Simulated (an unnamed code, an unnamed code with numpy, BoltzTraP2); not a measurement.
## Strain and the band edges of KRbBr2 (invented, CuAu-ordered zincblende type)

What does a small strain do to the gap and valleys of KRbBr2 (invented, CuAu-ordered zincblende type)? The cell was relaxed beforehand at this level; its volume lies 2.6 % under that of the starting entry.

Calculated with the unnamed code; DFT PBEsol, scalar-relativistic, plane waves, PAW.

This is a report of a sequence of runs, with most program output left out.

## 1. The starting structure

Symmetry: P-4m2, No. 115, tetragonal system. The conventional cell has a = 5.288 Å, b = 5.288 Å, c = 7.483 Å, α = 90.00°, β = 90.00°, γ = 90.00°. Nearest to K lie 4 Br at 3.18 Å. Nearest to Rb lie 4 Br at 3.30 Å. Br has 2 K at 3.18 Å and 2 Rb at 3.30 Å nearest. Farther neighbours and most contacts between anions are not listed.

Structure file:

```cif
data_structure
_symmetry_space_group_name_H-M 'P 1'
_symmetry_Int_Tables_number 1
_cell_length_a 5.2879
_cell_length_b 5.2879
_cell_length_c 7.4826
_cell_angle_alpha 90.000
_cell_angle_beta 90.000
_cell_angle_gamma 90.000
_cell_volume 209.23
loop_
_atom_site_label
_atom_site_type_symbol
_atom_site_fract_x
_atom_site_fract_y
_atom_site_fract_z
_atom_site_occupancy
K1 K 0.00000 0.00000 0.00000 1
Rb2 Rb 0.50000 0.50000 0.50000 1
Br3 Br 0.00000 0.50000 0.23577 1
Br4 Br 0.50000 0.00000 0.76423 1
```

## 2. Tighter thresholds

The runs that follow take small differences, which need a base closer to rest than an ordinary relaxation gives.

input.yaml

```yaml
crystal:
  lattice:
    - [5.2878772773, 0.0, 0.0]
    - [0.0, 5.2878772773, 0.0]
    - [0.0, 0.0, 7.4825860756]
  atoms:
    - { symbol: K, position: [0.0, 0.0, 0.0] }
    - { symbol: Rb, position: [0.5, 0.5, 0.5] }
    - { symbol: Br, position: [0.0, 0.5, 0.2357743354] }
    - { symbol: Br, position: [0.5, 0.0, 0.7642256646] }
kpoints:
  mp_grid: { grid: [4, 4, 4] }
hamiltonian:
  xc: pbesol
scf:
  occupations: { method: fixed }
output:
  forces: true
  stress: true
  eigenvalues: true
relax:
  adjacent_minimum: "off"
  f_tol: 0.001
  max_steps: 60
  cell: { stress_tol: 0.01 }
```

Launch:

```
> dft run input.yaml --threads 2 --pin off --max-ram 5120MiB --backend cpu --events-out ev --progress --plain --runs-dir out
```

Run time: 15 s. Hardware: 2 threads of Arm Neoverse V1, shared host; peak memory 0.42 GiB; 30 s of CPU time.

Little changed from the start: no atom moved by 0.005 Å and no cell edge by 0.1 %.

A gap read on the k-mesh alone can miss the band edges.

Numbers from this step:

```yaml
free_energy: -10212.4729 eV
pressure: -2.68e-4 GPa
energy_per_atom: -2553.1182 eV
volume_per_atom: 52.21 Å³
vbm_k: -0.5, -0.5, 0
cbm_k: 0, 0, 0
gap_on_the_ground_state_mesh: 4.164 eV
direct_gap_on_the_ground_state_mesh: 4.235 eV
```

## 3. Effective masses

Central differences along 13 directions give the curvature at each extremum. Two step lengths are used, which the caption names.

input.yaml

```yaml
crystal:
  lattice:
    - [5.2855442021, 0.0, 0.0]
    - [0.0, 5.2855442021, 0.0]
    - [0.0, 0.0, 7.4754454078]
  atoms:
    - { symbol: K, position: [0.0, 0.0, 0.0] }
    - { symbol: Rb, position: [0.5, 0.5, 0.5] }
    - { symbol: Br, position: [0.0, 0.5, 0.2360226782] }
    - { symbol: Br, position: [0.5, 0.0, 0.7639773218] }
kpoints:
  mp_grid: { grid: [4, 4, 4] }
hamiltonian:
  xc: pbesol
scf:
  occupations: { method: gaussian, width: 0.01 }
  n_extra_bands: 10
output:
  eigenvalues: true
  eigenstates:
    kpoints:
      - [0.0, 0.0, 0.0]
      - [0.006729764, 0.0, 0.0]
      - [0.0, 0.006729764, 0.0]
      - [0.0, 0.0, 0.009518033]
      - [0.004758662, 0.004758662, 0.0]
      - [0.004758662, -0.004758662, 0.0]
      - [0.004758662, 0.0, 0.006730265]
      - [0.004758662, 0.0, -0.006730265]
      [... 151 more points cut here ...]
checkpoint:
  read: start.run
  write: ck
  compress: false
  write_wavefunctions: false
  write_every: 100000
```

It took 45 s on 2 threads; peak memory 0.66 GiB; 90 s of CPU time.

Numbers from this step:

| Item | Value |
| --- | --- |
| free energy | -10212.4733 eV |
| energy per atom | -2553.1183 eV |
| gap | 4.162 eV |
| gap on the ground-state mesh | 4.162 eV |
| direct gap on the ground-state mesh | 4.234 eV |
| least direct gap at the extrema | 4.234 eV |

Principal masses from central differences at 0.008 and 0.03 1/Å; none where several bands meet, where no mass tensor could be fitted or where the gap at the point is too small for a parabola. Band extrema:

```
      band  point    k1    k2    k3  valleys in the zone  degeneracy  E - E_VBM (eV)  direct gap there (eV)  m1 (m_e)  m2 (m_e)  m3 (m_e)  DOS mass of one valley (m_e)  conductivity mass (m_e)  non-parabolicity (1/eV)
conduction      Γ     0     0     0                    1           1           4.162                  4.234     0.489     0.489      0.49                         0.489                    0.489                        -
   valence      M  -0.5  -0.5     0                    1           1               0                  6.017      2.18      15.3      15.3                          7.99                     5.09                        -
   valence      Z     0     0  -0.5                    1           2         -0.0656                  5.316         -         -         -                             -                        -                        -
```

The refined gap is 4.162 eV, within a few meV of the value on the ground-state mesh.

## 4. Strained cell: uniform, +0.5 %

Uniform scaling of the cell gives the volume potentials and the stiffness against it.

The cell differs from the one that the last finished run ended in (a 5.286 → 5.312 Å, b 5.286 → 5.312 Å, c 7.475 → 7.513 Å).

input.yaml

```yaml
crystal:
  lattice:
    - [5.3119719231, 0.0, 0.0]
    - [0.0, 5.3119719231, 0.0]
    - [0.0, 0.0, 7.5128226349]
  atoms:
    - { symbol: K, position: [0.0, 0.0, 0.0] }
    - { symbol: Rb, position: [0.5, 0.5, 0.5] }
    - { symbol: Br, position: [0.0, 0.5, 0.2360226782] }
    - { symbol: Br, position: [0.5, 0.0, 0.7639773218] }
kpoints:
  mp_grid: { grid: [4, 4, 4] }
hamiltonian:
  xc: pbesol
scf:
  occupations: { method: gaussian, width: 0.01 }
  n_extra_bands: 7
output:
  forces: true
  stress: true
  eigenvalues: true
  eigenstates: { kpoints: [[0.0, 0.0, 0.0], [0.5, 0.5, 0.0]] }
  write_potential: true
  volumetric_format: npy
relax:
  adjacent_minimum: "off"
  f_tol: 0.002
  max_steps: 30
```

The job ended after 9 s (2 threads; peak memory 0.43 GiB; 17 s of CPU time).

No atom moved by 0.005 Å in the relaxation.

From the run's Fermi level; bands 1 to 16 are filled. Levels at the listed points:

```
 k1   k2  k3  band 14 (eV)  band 15 (eV)  band 16 (eV)  band 17 (eV)  band 18 (eV)  band 19 (eV)
  0    0   0        -2.202        -2.142        -2.142         2.074         3.916         4.801
0.5  0.5   0        -2.153        -2.153        -2.074          3.94          3.94         4.596
```

The pressure is -0.14 GPa.

## 5. Strained cell: uniform, -0.5 %

The opposite sign, so that central differences cancel the even orders.

The cell differs from the one that the last finished run ended in (a 5.312 → 5.259 Å, b 5.312 → 5.259 Å, c 7.513 → 7.438 Å).

input.yaml, as its differences from that of step 4:

```diff
@@ -2,5 +2,5 @@
   lattice:
-    - [5.3119719231, 0.0, 0.0]
-    - [0.0, 5.3119719231, 0.0]
-    - [0.0, 0.0, 7.5128226349]
+    - [5.2591164811, 0.0, 0.0]
+    - [0.0, 5.2591164811, 0.0]
+    - [0.0, 0.0, 7.4380681808]
   atoms:
```

Run time: 9.8 s. Hardware: 2 threads; peak memory 0.41 GiB; 19 s of CPU time.

Hardly anything moved in the relaxation; the energy changed by under 0.2 meV an atom.

From the run's Fermi level; bands 1 to 16 are filled. Levels at the listed points:

```
 k1   k2  k3  band 14 (eV)  band 15 (eV)  band 16 (eV)  band 17 (eV)  band 18 (eV)  band 19 (eV)
  0    0   0        -2.235        -2.165        -2.165          2.09          3.91         4.808
0.5  0.5   0        -2.174        -2.174         -2.09         3.936         3.936         4.596
```

The pressure is 0.15 GPa.

## 6. Strained cell: along x, +0.5 %

A stretch along x gives the potentials and stresses for that axis.

The cell differs from the one that the last finished run ended in (a 5.259 → 5.312 Å, b 5.259 → 5.286 Å, c 7.438 → 7.475 Å).

input.yaml, as its differences from that of step 5:

```diff
@@ -2,5 +2,5 @@
   lattice:
-    - [5.2591164811, 0.0, 0.0]
-    - [0.0, 5.2591164811, 0.0]
-    - [0.0, 0.0, 7.4380681808]
+    - [5.3119719231, 0.0, 0.0]
+    - [0.0, 5.2855442021, 0.0]
+    - [0.0, 0.0, 7.4754454078]
   atoms:
```

Run time: 20 s. Hardware: 2 threads; peak memory 0.45 GiB.

No atom moved by 0.005 Å in the relaxation.

From the run's Fermi level; bands 1 to 16 are filled. Levels at the listed points:

```
 k1   k2  k3  band 14 (eV)  band 15 (eV)  band 16 (eV)  band 17 (eV)  band 18 (eV)  band 19 (eV)
  0    0   0        -2.213        -2.154        -2.147         2.079         3.917         4.805
0.5  0.5   0        -2.159        -2.159        -2.079         3.936          3.94         4.597
```

## 7. Strained cell: along x, -0.5 %

The cell differs from the one that the last finished run ended in (a 5.312 → 5.259 Å).

input.yaml, as its differences from that of step 6:

```diff
@@ -2,3 +2,3 @@
   lattice:
-    - [5.3119719231, 0.0, 0.0]
+    - [5.2591164811, 0.0, 0.0]
     - [0.0, 5.2855442021, 0.0]
```

Elapsed: 20 s, on 2 threads; peak memory 0.45 GiB.

Hardly anything moved in the relaxation; the energy changed by under 0.2 meV an atom.

From the run's Fermi level; bands 1 to 16 are filled. Levels at the listed points:

```
 k1   k2  k3  band 14 (eV)  band 15 (eV)  band 16 (eV)  band 17 (eV)  band 18 (eV)  band 19 (eV)
  0    0   0        -2.224        -2.159        -2.153         2.085          3.91         4.805
0.5  0.5   0        -2.168        -2.167        -2.085         3.938         3.941         4.596
```

## 8. Strained cell: along z, +0.5 %

A stretch along z gives the potentials and stresses for that axis.

The cell differs from the one that the last finished run ended in (a 5.259 → 5.286 Å, c 7.475 → 7.513 Å).

input.yaml, as its differences from that of step 7:

```diff
@@ -2,5 +2,5 @@
   lattice:
-    - [5.2591164811, 0.0, 0.0]
+    - [5.2855442021, 0.0, 0.0]
     - [0.0, 5.2855442021, 0.0]
-    - [0.0, 0.0, 7.4754454078]
+    - [0.0, 0.0, 7.5128226349]
   atoms:
```

Wall time 9 s (2 threads); peak memory 0.42 GiB.

From the run's Fermi level; bands 1 to 16 are filled. Levels at the listed points:

```
 k1   k2  k3  band 14 (eV)  band 15 (eV)  band 16 (eV)  band 17 (eV)  band 18 (eV)  band 19 (eV)
  0    0   0        -2.214        -2.147        -2.147          2.08         3.909         4.802
0.5  0.5   0        -2.161        -2.161         -2.08         3.942         3.942         4.596
```

## 9. Strained cell: along z, -0.5 %

The cell differs from the one that the last finished run ended in (c 7.513 → 7.438 Å).

input.yaml, as its differences from that of step 8:

```diff
@@ -4,3 +4,3 @@
     - [0.0, 5.2855442021, 0.0]
-    - [0.0, 0.0, 7.5128226349]
+    - [0.0, 0.0, 7.4380681808]
   atoms:
```

It took 9.6 s on 2 threads; peak memory 0.41 GiB.

From the run's Fermi level; bands 1 to 16 are filled. Levels at the listed points:

```
 k1   k2  k3  band 14 (eV)  band 15 (eV)  band 16 (eV)  band 17 (eV)  band 18 (eV)  band 19 (eV)
  0    0   0        -2.223         -2.16         -2.16         2.084         3.917         4.808
0.5  0.5   0        -2.166        -2.166        -2.084         3.935         3.935         4.597
```

## 10. Deformation potentials

Levels of different cells share no zero. Differences between bands need none; single edges are taken against the potential at the nuclei and a deep semicore band.

This step: DFT PBEsol, scalar-relativistic, plane waves, PAW (unnamed code with numpy post-processing).

Numbers from this step:

| Item | Value |
| --- | --- |
| modulus for uniform scaling (Voigt) | 9.4 GPa |
| conduction volume potential | 1.387 eV, from the deepest semicore band |
| valence volume potential | 2.433 eV, from the deepest semicore band |
| longitudinal constants | 11.6, 11.6, 9.8 GPa, along x, y and z of the run's Cartesian frame, ions relaxed |
| effective acoustic potentials | 1.35, 2.36 eV, electrons and holes, as the scattering model takes them: the volume part, with a shear part where a uniaxial potential or b and d were obtained; below cubic symmetry the r.m.s. over the strain directions that were run, each counted once |
| bulk modulus | 9.4 GPa |
| volume deformation potential of the gap | -1.046 eV, dE_gap/dlnV |
| pressure coefficient of the gap | 110.5 meV/GPa |

Central differences at +-0.005; hydro per unit volume strain; mean over a degenerate set; potential at the nuclei: smooth potential under a Gaussian of 0.2 Å, mean over atoms; neither reference gives absolute potentials. Deformation, by row:

```
strain        band  point  kx (Å⁻¹)  ky (Å⁻¹)  kz (Å⁻¹)  dE/d(strain), from the electrostatic potential at the nuclei (eV)  the same from the deepest semicore band (eV)  lowest branch less the mean (eV)  highest branch less the mean (eV)
 hydro  conduction      Γ         0         0         0                                                              0.119                                         1.387                                 -                                  -
 hydro     valence      M    -0.594    -0.594         0                                                              1.165                                         2.433                                 -                                  -
    xx  conduction      Γ         0         0         0                                                              0.127                                         1.496                                 -                                  -
    xx     valence      M    -0.594    -0.594         0                                                              1.253                                         2.622                                 -                                  -
    zz  conduction      Γ         0         0         0                                                              0.105                                         1.177                                 -                                  -
    zz     valence      M    -0.594    -0.594         0                                                              0.991                                         2.063                                 -                                  -
```

One per cent more volume, by uniform scaling, moves the gap of 4.16 eV by -10 meV.

## 11. What came out

| Quantity | Value |
| --- | --- |
| modulus for uniform scaling (Voigt) | 9.4 GPa |
| conduction volume potential | 1.387 eV, from the deepest semicore band |
| valence volume potential | 2.433 eV, from the deepest semicore band |
| longitudinal constants | 11.6, 11.6, 9.8 GPa, along x, y and z of the run's Cartesian frame, ions relaxed |
| effective acoustic potentials | 1.35, 2.36 eV, electrons and holes, as the scattering model takes them: the volume part, with a shear part where a uniaxial potential or b and d were obtained; below cubic symmetry the r.m.s. over the strain directions that were run, each counted once |
| bulk modulus | 9.4 GPa |
| volume deformation potential of the gap | -1.046 eV, dE_gap/dlnV |
| pressure coefficient of the gap | 110.5 meV/GPa |

What this shows: The gap changes by -1.05 eV per unit of uniform volume strain, and by 110 meV per GPa of hydrostatic pressure. Uniform shrinking of the cell opens the gap. Differences between bands need no reference. Shifts of a single edge depend on the reference, and neither one used here is absolute. Spin–orbit coupling is left out, which can shift and split bands of the heavier elements. The structure was built on a prototype and is not known to exist; its stability against other structures was not tested.

[Launcher and loader lines and one remark on files are left out of these logs.]

[Logs are printed without paths, hosts, clocks, repeated set-up lines and the standing remarks that a program may print on its own settings, such as how far it seeks lower states.]

[Hosts, paths, dates, database ids (printed as entryN), source tags and the programs' standing remarks are cut or masked in the printed files.]
